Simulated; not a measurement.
# Scatterers in a linear Cu chain

Aim: how strongly do single defects scatter electrons in this chain?

Program: an electronic-structure code. Level of theory: DFT PBEsol, plane waves, PAW; relaxation of a chain's period, in the first sound run; inputs show where later runs differ. Results are calculated unless marked as measured.

**1. The structure**

The cell holds 1 atom: 1 Cu. Cell: a = 7.500 Å, b = 7.500 Å, c = 2.455 Å, α = 90.0°, β = 90.0°, γ = 90.0°. Vacuum lies along a and b. The structure's axis is c.

**2. Relaxation of atoms and period**

Band widths follow the bond lengths, so the chain is relaxed first. The atoms and the third cell vector are free; the box across stays fixed as vacuum. Moments are seeded so that a magnetic state can form if it lies lower. A Fermi-Dirac smearing is set since the result may be a metal. The pressure printed is a third of the stress's trace over the whole box, vacuum included; only the stress along the axis is relaxed.

The input, input.yaml:

```yaml
crystal:
  lattice:
    - [7.5, 0.0, 0.0]
    - [0.0, 7.5, 0.0]
    - [0.0, 0.0, 2.4552]
  atoms:
    - { symbol: Cu, position: [0.5, 0.5, 0.0], spin: 0.5 }
magnetization:
  spin_polarized: true
kpoints:
  mp_grid: { grid: [1, 1, 33] }
scf:
  occupations: { method: fermi_dirac, width: 0.05 }
hamiltonian:
  xc: pbesol
relax:
  cell: { fix: [a, b, alpha, beta, gamma] }
  max_steps: 60
```

The run is started by

```bash
$ dft run input.yaml --threads 4 --pin off --max-ram 8192MiB --backend cpu --events-out ev --progress --plain --runs-dir out
```

Numbers of over 12 decimals in the logs are rounded to 6 here.

What it wrote:

```text
Engine: dft, x86_64-unknown-linux-gnu
Pseudopotentials: kind: paw
Pseudopotential: Cu, paw, valence charge 19, recommended cutoff 420 eV (normal), Cu.paw
Functional definition: PBEsol
  exchange = pbesol_x
  correlation = pbesol_c
Crystal: 1 atoms, lattice volume = 138.105 Å³
Basis set: ecut = 420 eV, 2681 PW (Γ), exchange–correlation on 108×108×36 points (8 copies of the dense FFT grid, shifted against one another)
Bands: 14, of which v1, the nominal top of the filled ones, is band 10 counted from 1 (9 counted from 0)
Symmetry: 16 space group operations
Space group: P4/mmm (ITA 123), of the structure as read, at distance tolerance 5.2e-5 Å
Magnetic group: BNS 123.339 (UNI 999), of the structure as read, at distance tolerance 5.2e-5 Å
k-points: 17 of 33
Non-local potential: Cu, projectors of the file, l = 0: 3, l = 1: 2, l = 2: 3, l = 3: 1
PAW form: soft (Blöchl's): semilocal exchange-correlation on the pseudo side does not see the compensation charge
PAW frozen core: Cu, regenerated for the run's functional, and the local potential with it (the file was generated under x = pbe(κ = 0.804, μ = 0.219515), c = pbe(β = 0.066725))
PAW one-centre angular grid: Cu, 590 points (default); XC on 64 Gauss nodes
Initial density: superposition of atomic densities (neutral atoms: chi_scale 0, normalization atom)
Starting moments: Σ|m| = 0.5 μB on 1 of 1 site
Initial wavefunctions: pseudopotential atomic-orbital guess
Functional: x = pbesol(κ = 0.804, μ = 0.123457), c = pbesol(β = 0.046)
SCF iter   1: F=—  HF=-6586.498395 eV  |F-HF|=—  |Δ(HF+E_count)|=         —  Δρ=2.98e-2 (↑2.98e-2 ↓2.02e-2)  dr2=2.08e0  dr2_m=4.67e-2  M=0.338 μB ∫|m|=0.350 μB  β_m=0.30  ethr=3.10e-3  ⟨swp⟩=5.0  Hψ=2654  notcnv=0
preconditioner: auto → LDOS  [metal: Δε(μ)=0.028 eV  Ē_g=6.009 eV  σ=0.050 eV  W_gap=0.14  n_scr=20 (ndim 8)  ℏωp=10.5 eV  f_vac=0.741  D(μ)=2.71/eV (n_scr^D=20)]
spin=Collinear: LDOS preconditioning applied to the charge; magnetization (m = ρ↑ − ρ↓) channel mixes plain (no charge-response kernel on spin).
SCF iter   2: F=—  HF=-6586.267843 eV  |F-HF|=—  |Δ(HF+E_count)|=   2.31e-1  Δρ=1.74e-2 (↑1.74e-2 ↓5.14e-3)  dr2=2.28e-1  dr2_m=1.39e-1  M=0.175 μB ∫|m|=0.199 μB  β_m=0.30  ethr=3.10e-3  ⟨swp⟩=2.0  Hψ=1058  notcnv=0  defer=6
SCF iter   3: F=—  HF=-6586.260168 eV  |F-HF|=—  |Δ(HF+E_count)|=   7.67e-3  Δρ=1.28e-2 (↑1.28e-2 ↓4.91e-3)  dr2=1.01e-1  dr2_m=9.25e-2  M=0.151 μB ∫|m|=0.172 μB  β_m=0.30  ethr=1.20e-3  ⟨swp⟩=1.0  Hψ=470  notcnv=0  defer=6
SCF iter   4: F=—  HF=-6586.264267 eV  |F-HF|=—  |Δ(HF+E_count)|=   4.10e-3  Δρ=8.75e-3 (↑8.00e-3 ↓8.75e-3)  dr2=6.71e-3  dr2_m=8.73e-2  M=0.111 μB ∫|m|=0.119 μB  β_m=0.30  ethr=5.30e-4  ⟨swp⟩=2.0  Hψ=612  notcnv=0  defer=6
SCF iter   5: F=—  HF=-6586.286966 eV  |F-HF|=—  |Δ(HF+E_count)|=   2.27e-2  Δρ=7.89e-3 (↑6.14e-3 ↓7.89e-3)  dr2=2.95e-3  dr2_m=6.21e-2  M=0.084 μB ∫|m|=0.094 μB  β_m=0.30  ethr=3.53e-5  ⟨swp⟩=2.1  Hψ=816  notcnv=0  defer=6
SCF iter   6: F=—  HF=-6586.290731 eV  |F-HF|=—  |Δ(HF+E_count)|=   3.76e-3  Δρ=6.23e-3 (↑4.62e-3 ↓6.23e-3)  dr2=2.56e-3  dr2_m=3.71e-2  M=0.074 μB ∫|m|=0.083 μB  β_m=0.30  ethr=1.56e-5  ⟨swp⟩=1.8  Hψ=547  notcnv=0  defer=6
SCF iter   7: F=—  HF=-6586.292960 eV  |F-HF|=—  |Δ(HF+E_count)|=   2.23e-3  Δρ=4.27e-3 (↑4.27e-3 ↓2.59e-3)  dr2=2.73e-3  dr2_m=1.49e-2  M=0.085 μB ∫|m|=0.091 μB  β_m=0.30  ethr=1.35e-5  ⟨swp⟩=2.0  Hψ=791  notcnv=0  defer=6
SCF iter   8: F=—  HF=-6586.293643 eV  |F-HF|=—  |Δ(HF+E_count)|=   6.83e-4  Δρ=3.59e-3 (↑2.94e-3 ↓3.59e-3)  dr2=3.96e-4  dr2_m=1.35e-2  M=0.065 μB ∫|m|=0.072 μB  β_m=0.30  ethr=1.35e-5  ⟨swp⟩=2.0  Hψ=669  notcnv=0  defer=6
SCF iter   9: F=—  HF=-6586.294346 eV  |F-HF|=—  |Δ(HF+E_count)|=   7.03e-4  Δρ=2.77e-3 (↑2.34e-3 ↓2.77e-3)  dr2=1.84e-4  dr2_m=8.26e-3  M=0.060 μB ∫|m|=0.066 μB  β_m=0.30  ethr=2.08e-6  ⟨swp⟩=1.9  Hψ=663  notcnv=0  defer=7
Mixer restart at iter 9: flushing history
spin-set hold released at iteration 9 (site moments contracting): the magnetisation degrees of freedom join the quasi-Newton model from the next iteration; the mixer history was flushed
SCF iter  10: F=—  HF=-6586.294793 eV  |F-HF|=—  |Δ(HF+E_count)|=   4.47e-4  Δρ=2.23e-3 (↑1.88e-3 ↓2.23e-3)  dr2=1.35e-4  dr2_m=5.34e-3  M=0.055 μB ∫|m|=0.061 μB  β_m=0.52  ethr=9.66e-7  ⟨swp⟩=1.9  Hψ=647  notcnv=0  defer=7
SCF iter  11: F=—  HF=-6586.295678 eV  |F-HF|=—  |Δ(HF+E_count)|=   8.85e-4  Δρ=9.13e-4 (↑5.33e-4 ↓9.13e-4)  dr2=1.52e-4  dr2_m=6.60e-4  M=0.031 μB ∫|m|=0.035 μB  β_m=0.64  ethr=7.09e-7  ⟨swp⟩=2.2  Hψ=880  notcnv=0  defer=7
SCF iter  12: F=—  HF=-6586.295817 eV  |F-HF|=—  |Δ(HF+E_count)|=   1.39e-4  Δρ=4.28e-4 (↑4.28e-4 ↓9.78e-5)  dr2=9.40e-5  dr2_m=7.95e-5  M=0.018 μB ∫|m|=0.020 μB  β_m=0.59  ethr=7.09e-7  ⟨swp⟩=2.0  Hψ=689  notcnv=0  defer=7
SCF iter  13: F=—  HF=-6586.295859 eV  |F-HF|=—  |Δ(HF+E_count)|=   4.17e-5  Δρ=2.06e-4 (↑2.06e-4 ↓1.38e-4)  dr2=3.79e-6  dr2_m=3.71e-5  M=0.013 μB ∫|m|=0.014 μB  β_m=0.80  ethr=4.95e-7  ⟨swp⟩=1.9  Hψ=652  notcnv=0  defer=7
SCF iter  14: F=—  HF=-6586.295901 eV  |F-HF|=—  |Δ(HF+E_count)|=   4.27e-5  Δρ=1.55e-4 (↑1.41e-4 ↓1.55e-4)  dr2=7.79e-5  dr2_m=1.35e-7  M=0.000 μB ∫|m|=0.000 μB  β_m=0.80  ethr=1.99e-8  ⟨swp⟩=2.2  Hψ=939  notcnv=0  defer=7
SCF iter  15: F=—  HF=-6586.295892 eV  |F-HF|=—  |Δ(HF+E_count)|=   9.34e-6  Δρ=2.01e-5 (↑2.01e-5 ↓4.66e-6)  dr2=6.51e-7  dr2_m=9.61e-8  M=0.001 μB ∫|m|=0.001 μB  β_m=0.87  ethr=1.99e-8  ⟨swp⟩=2.0  Hψ=782  notcnv=0  defer=7
SCF iter  16: F=—  HF=-6586.295893 eV  |F-HF|=—  |Δ(HF+E_count)|=   4.64e-7  Δρ=1.01e-5 (↑4.82e-6 ↓1.01e-5)  dr2=2.38e-8  dr2_m=6.91e-8  M=0.000 μB ∫|m|=0.001 μB  β_m=0.93  ethr=5.26e-10  ⟨swp⟩=2.1  Hψ=1613  notcnv=0
SCF iter  17: F=—  HF=-6586.295893 eV  |F-HF|=—  |Δ(HF+E_count)|=   4.42e-8  Δρ=2.36e-6 (↑2.36e-6 ↓1.29e-6)  dr2=1.14e-9  dr2_m=4.19e-9  M=0.000 μB ∫|m|=0.000 μB  β_m=0.97  ethr=1.25e-10  ⟨swp⟩=3.4  Hψ=1285  notcnv=0
SCF iter  18: F=—  HF=-6586.295893 eV  |F-HF|=—  |Δ(HF+E_count)|=   2.07e-9  Δρ=9.56e-7 (↑9.56e-7 ↓2.21e-7)  dr2=5.11e-10  dr2_m=4.29e-10  M=0.000 μB ∫|m|=0.000 μB  β_m=0.98  ethr=5.98e-12  ⟨swp⟩=2.9  Hψ=1040  notcnv=0
SCF iter  19: F=-6586.295893 eV  HF=-6586.295893 eV  |F-HF|=1.27e-11  |Δ(HF+E_count)|=  1.68e-10  Δρ=1.31e-7 (↑1.31e-7 ↓2.55e-8)  dr2=2.02e-11  dr2_m=3.99e-12  M=0.000 μB ∫|m|=0.000 μB  ethr=2.69e-12  ⟨swp⟩=2.1  Hψ=939  notcnv=0
[...]
iter 11 did not close the SCF: its close was put off for a magnetic moment that had not settled (scf_convergence_deferred on its scf_iter line)
SCF iter  11: F=-6586.390887 eV  HF=-6586.390887 eV  |F-HF|=3.77e-10  |Δ(HF+E_count)|=   2.48e-8  Δρ=2.10e-6 (↑1.91e-6 ↓2.10e-6)  dr2=9.12e-10  dr2_m=4.49e-9  M=0.000 μB ∫|m|=0.000 μB  β_m=0.90  ethr=7.02e-11  ⟨swp⟩=2.1  Hψ=1749  notcnv=0
iter 12 did not close the SCF: its close was put off for a magnetic moment that had not settled (scf_convergence_deferred on its scf_iter line)
SCF iter  12: F=-6586.390887 eV  HF=-6586.390887 eV  |F-HF|=5.46e-12  |Δ(HF+E_count)|=   6.90e-9  Δρ=4.94e-7 (↑2.86e-7 ↓4.94e-7)  dr2=6.31e-11  dr2_m=1.64e-10  M=0.000 μB ∫|m|=0.000 μB  β_m=0.95  ethr=4.80e-12  ⟨swp⟩=1.8  Hψ=1689  notcnv=0
SCF iter  13: F=-6586.390887 eV  HF=-6586.390887 eV  |F-HF|=5.46e-12  |Δ(HF+E_count)|=  2.75e-10  Δρ=5.55e-8 (↑5.55e-8 ↓2.52e-8)  dr2=1.40e-12  dr2_m=1.73e-12  M=0.000 μB ∫|m|=0.000 μB  ethr=1.00e-12  ⟨swp⟩=1.6  Hψ=1457  notcnv=0
the starting moments were not kept: the SCF closed with an absolute magnetisation of 9.3e-6 μB, where they sum to 0.5 μB in size (1 site). That is at most 0.1 of that sum. Measured as dr2_m measures the in/out step, that magnetisation stands 2.2e-10 eV from none, at or under the dr2_threshold of 1.0e-7 eV: it is no larger than a step whose dr2_m would equal this threshold.
SCF 3 converged in 13 iterations: F = -6586.390887 eV  dr2 = 1.40e-12
relax step   3: F+E_penalty+E_count = -6586.39088676 eV  Δ(F+E_penalty+E_count) = -4.379e-2 eV  max|allowed force component| = 0.000e0 eV/Å  Δτ_max = 0.0000 Å  P = -0.102 GPa  Ω = 127.337 Å³  energy of the carried Pulay correction = +8.882e-4 eV  fix = [a, b, alpha, beta, gamma]  reactions: a -0.096, b -0.096 GPa  (13 SCF iters, dr2 threshold 1.00e-7 eV, accepted)
[...]
relax step   4: F+E_penalty+E_count = -6586.39103992 eV  Δ(F+E_penalty+E_count) = -1.532e-4 eV  max|allowed force component| = 0.000e0 eV/Å  Δτ_max = 0.0000 Å  P = -0.050 GPa  Ω = 126.860 Å³  energy of the carried Pulay correction = +9.285e-4 eV  fix = [a, b, alpha, beta, gamma]  reactions: a -0.096, b -0.096 GPa  (10 SCF iters, dr2 threshold 3.30e-8 eV, accepted)
Basis set: ecut = 420 eV, 2479 PW (Γ), exchange–correlation on 108×108×32 points (8 copies of the dense FFT grid, shifted against one another)
Initial wavefunctions: pseudopotential atomic-orbital guess (no wavefunctions were taken with the density)
iter 1 solved again at ethr=2.23e-7 eV; its pass at ethr=3.10e-3 eV (dr2=4.24e-5 eV) is discarded
SCF iter   1: F=—  HF=-6586.390095 eV  |F-HF|=—  |Δ(HF+E_count)|=         —  Δρ=5.09e-5 (↑5.09e-5 ↓5.09e-5)  dr2=1.97e-6  dr2_m=6.58e-12  M=-0.000 μB ∫|m|=0.000 μB  β_m=0.30  ethr=2.23e-7  ⟨swp⟩=3.4  Hψ=3990  notcnv=0
preconditioner: auto → LDOS  [metal: Δε(μ)=0.108 eV  Ē_g=7.234 eV  σ=0.050 eV  W_gap=0.48  n_scr=20 (ndim 8)  ℏωp=10.9 eV  f_vac=0.756  D(μ)=1.80/eV (n_scr^D=8)]
spin=Collinear: LDOS preconditioning applied to the charge; magnetization (m = ρ↑ − ρ↓) channel mixes plain (no charge-response kernel on spin).
SCF iter   2: F=—  HF=-6586.390098 eV  |F-HF|=—  |Δ(HF+E_count)|=   3.09e-6  Δρ=7.51e-5 (↑7.51e-5 ↓7.51e-5)  dr2=1.61e-5  dr2_m=4.43e-12  M=-0.000 μB ∫|m|=0.000 μB  β_m=0.30  ethr=1.04e-8  ⟨swp⟩=2.0  Hψ=762  notcnv=0
SCF iter   3: F=—  HF=-6586.390099 eV  |F-HF|=—  |Δ(HF+E_count)|=   1.84e-7  Δρ=5.36e-5 (↑5.36e-5 ↓5.36e-5)  dr2=8.79e-6  dr2_m=2.85e-12  M=-0.000 μB ∫|m|=0.000 μB  β_m=0.65  ethr=1.04e-8  ⟨swp⟩=1.6  Hψ=600  notcnv=0
SCF iter   4: F=—  HF=-6586.390099 eV  |F-HF|=—  |Δ(HF+E_count)|=   1.12e-8  Δρ=1.84e-5 (↑1.84e-5 ↓1.84e-5)  dr2=1.46e-6  dr2_m=2.35e-13  M=-0.000 μB ∫|m|=0.000 μB  β_m=0.62  ethr=1.04e-8  ⟨swp⟩=1.6  Hψ=552  notcnv=0
SCF iter   5: F=—  HF=-6586.390099 eV  |F-HF|=—  |Δ(HF+E_count)|=   3.20e-7  Δρ=1.13e-6 (↑1.12e-6 ↓1.13e-6)  dr2=3.48e-9  dr2_m=1.05e-13  M=-0.000 μB ∫|m|=0.000 μB  β_m=0.77  ethr=7.66e-9  ⟨swp⟩=2.5  Hψ=704  notcnv=0
SCF iter   6: F=—  HF=-6586.390099 eV  |F-HF|=—  |Δ(HF+E_count)|=   1.06e-8  Δρ=4.57e-7 (↑4.57e-7 ↓4.46e-7)  dr2=4.56e-10  dr2_m=8.98e-14  M=-0.000 μB ∫|m|=0.000 μB  β_m=0.88  ethr=1.83e-11  ⟨swp⟩=2.0  Hψ=652  notcnv=0
SCF iter   7: F=—  HF=-6586.390099 eV  |F-HF|=—  |Δ(HF+E_count)|=   2.71e-8  Δρ=8.78e-8 (↑8.78e-8 ↓7.53e-8)  dr2=1.66e-11  dr2_m=8.13e-14  M=-0.000 μB ∫|m|=0.000 μB  β_m=0.92  ethr=2.40e-12  ⟨swp⟩=2.2  Hψ=622  notcnv=0
SCF iter   8: F=-6586.390099 eV  HF=-6586.390099 eV  |F-HF|=5.46e-12  |Δ(HF+E_count)|=  7.28e-12  Δρ=1.31e-8 (↑6.01e-9 ↓1.31e-8)  dr2=1.21e-13  dr2_m=7.19e-14  M=-0.000 μB ∫|m|=0.000 μB  ethr=1.00e-12  ⟨swp⟩=4.9  Hψ=1644  notcnv=0
the starting moments were not kept: the SCF closed with an absolute magnetisation of 2.2e-6 μB, where they sum to 0.5 μB in size (1 site). That is at most 0.1 of that sum.
SCF 5 converged in 8 iterations: F = -6586.390099 eV  dr2 = 1.21e-13
relax step   5: F+E_penalty+E_count = -6586.39009895 eV  Δ(F+E_penalty+E_count) = +9.410e-4 eV  max|allowed force component| = 0.000e0 eV/Å  Δτ_max = 0.0000 Å  P = -0.051 GPa  Ω = 126.860 Å³  fix = [a, b, alpha, beta, gamma]  reactions: a -0.094, b -0.094 GPa  stress off target by 3.57e-2 GPa on what of the cell is left free  SCF on the basis re-selected at this cell (its energy is not comparable with the rows above)  (8 SCF iters)
basis re-selected at this cell: Δ(F+E_penalty+E_count) = +9.410e-4 eV, ΔP = -0.000 GPa vs the last step (what re-selecting the basis moved, of the pressure what is left beyond the Pulay correction that the steps carried, after the strain that the cell walked since its last selection, with what the two solves' SCF thresholds leave and, on support functions, any second-order correction that the steps lacked; it is no measure of the basis error at this ecutwfc). The dense FFT grid was sized anew with the basis: this SCF ran on 54×54×16 points, the steps before it on 54×54×18, so part of this shift can come from that change (see relax.cell in the input reference). [rest of the remark cut]
SCF converged after 8 iterations
Magnetization: -0.0000 μB (9.5000 up, 9.5000 down)
Absolute magnetization: 0.0000 μB (∫|ρ↑−ρ↓|, with the PAW one-centre terms)
Spin contamination: 0.0000 ħ² per cell (⟨S²⟩ above its minimum at these occupations)
Per-site moments (μB) at R_I (Å): [(-2.129745744863902e-6, 0.930308)]
Free energy (F): -6586.390099 eV
Harris-Foulkes:  -6586.390099 eV  (|F-HF|=5.46e-12)
Internal energy: -6586.374396 eV  (E = F + TS)
E sigma→0 (E₀):  -6586.382248 eV
Entropy (-TS):   -0.015703 eV (-15.703 meV/atom)
Fermi energy:    -3.296299 eV
--- Per-component energies (eV) ---
  E_band       = -702.309087
  E_kinetic    = 300.417060
  E_local      = -9272.959411  (includes V_loc(G=0)·N_el)
  E_nonlocal   = 403.066896
  E_hartree    = 4222.977950
  E_xc         = -85.077187
  E_vxc        = -110.051244  (∫ρ·V_xc dr)
  E_paw        = -1636.765316  (= ΣΔE_a)
  E_vpaw       = -468.738582  (= ΣTr[D̂ρ^β])
  E_aug_tail   = 0.000258  (compensation charges beyond the density's cutoff)
  E_ewald      = -518.240848
  E_core_change = 0.206202  (= ΣΔE_core)
  E_smearing   = -0.015703  (= −TS)
  E_closure    = 0.000000  (closes the sum)
  Σ components = -6586.390099   (vs F -6586.390099, Δ=0.00e0)
--- Forces (eV/Å), atoms counted from 1 ---
  atom   1  Cu     0.00000000     0.00000000     0.00000000
  max |Σ_I F_I| component: 1.51e-28 eV/Å
--- Stress (GPa, compression-positive) ---
       -0.094046       0.000000       0.000000
        0.000000      -0.094046       0.000000
        0.000000       0.000000       0.035717
  P = ⅓ Tr σ = -0.0508 GPa (-0.508 kbar)
--- Relaxed structure (4 steps of the walk, 4 accepted, 1 SCFs on fresh bases) ---
  F+E_penalty+E_count = -6586.39009895 eV   max|allowed force component| = 0.000e0 eV/Å   (the final SCF, on the basis selected at the relaxed cell)
  cell:  # Å, volume = 126.8602 Å³
    - [7.5, 0.0, 0.0]
    - [0.0, 7.5, 0.0]
    - [0.0, 0.0, 2.255292]
  atoms:
    - { symbol: Cu, position: [0.5, 0.5, 0.0] }
```

Elapsed: 6.4 s, on 4 threads of Intel Xeon Platinum 8488C (Sapphire Rapids), shared host; peak memory 0.47 GiB; 20 s of CPU time.

The steps of the relaxation:

| step | energy less that of the first step (eV) | largest force component (eV/Å) | pressure (GPa) | volume (Å³) |
| --- | --- | --- | --- | --- |
| 1 | 0.0000 | 0.0000 | -0.84 | 138.10 |
| 2 | -0.0512 | 0.0000 | -0.65 | 134.15 |
| 3 | -0.0950 | 0.0000 | -0.10 | 127.34 |
| 4 | -0.0951 | 0.0000 | -0.05 | 126.86 |
| 5* | -0.0942 | 0.0000 | -0.05 | 126.86 |

Relaxation steps marked * repeat the geometry before them on a plane-wave basis chosen anew for their cell, so energy and pressure can jump there.

| cell as run | before | after | change |
| --- | --- | --- | --- |
| c (Å) | 2.455 | 2.255 | -8.1 % |

The relaxed structure:

```
Cu
1.0
     7.50000    0.00000    0.00000
     0.00000    7.50000    0.00000
     0.00000    0.00000    2.25529
Cu
1
Direct
  0.50000 0.50000 0.00000
```

Numbers from this step:

```yaml
energy_at_zero_smearing: -6586.3822 eV
cell_length_along_the_wire: 2.255 Å
```

The cell's length comes to 2.255 Å with no moment.

(Part 1 of 5 ends here.)

[Logs are printed without paths, hosts, clocks, repeated set-up lines and the standing remarks that a program may print on its own settings, such as how far it seeks lower states.]

[Hosts, paths, dates, database ids (printed as entryN), source tags and the programs' standing remarks are cut or masked in the printed files.]
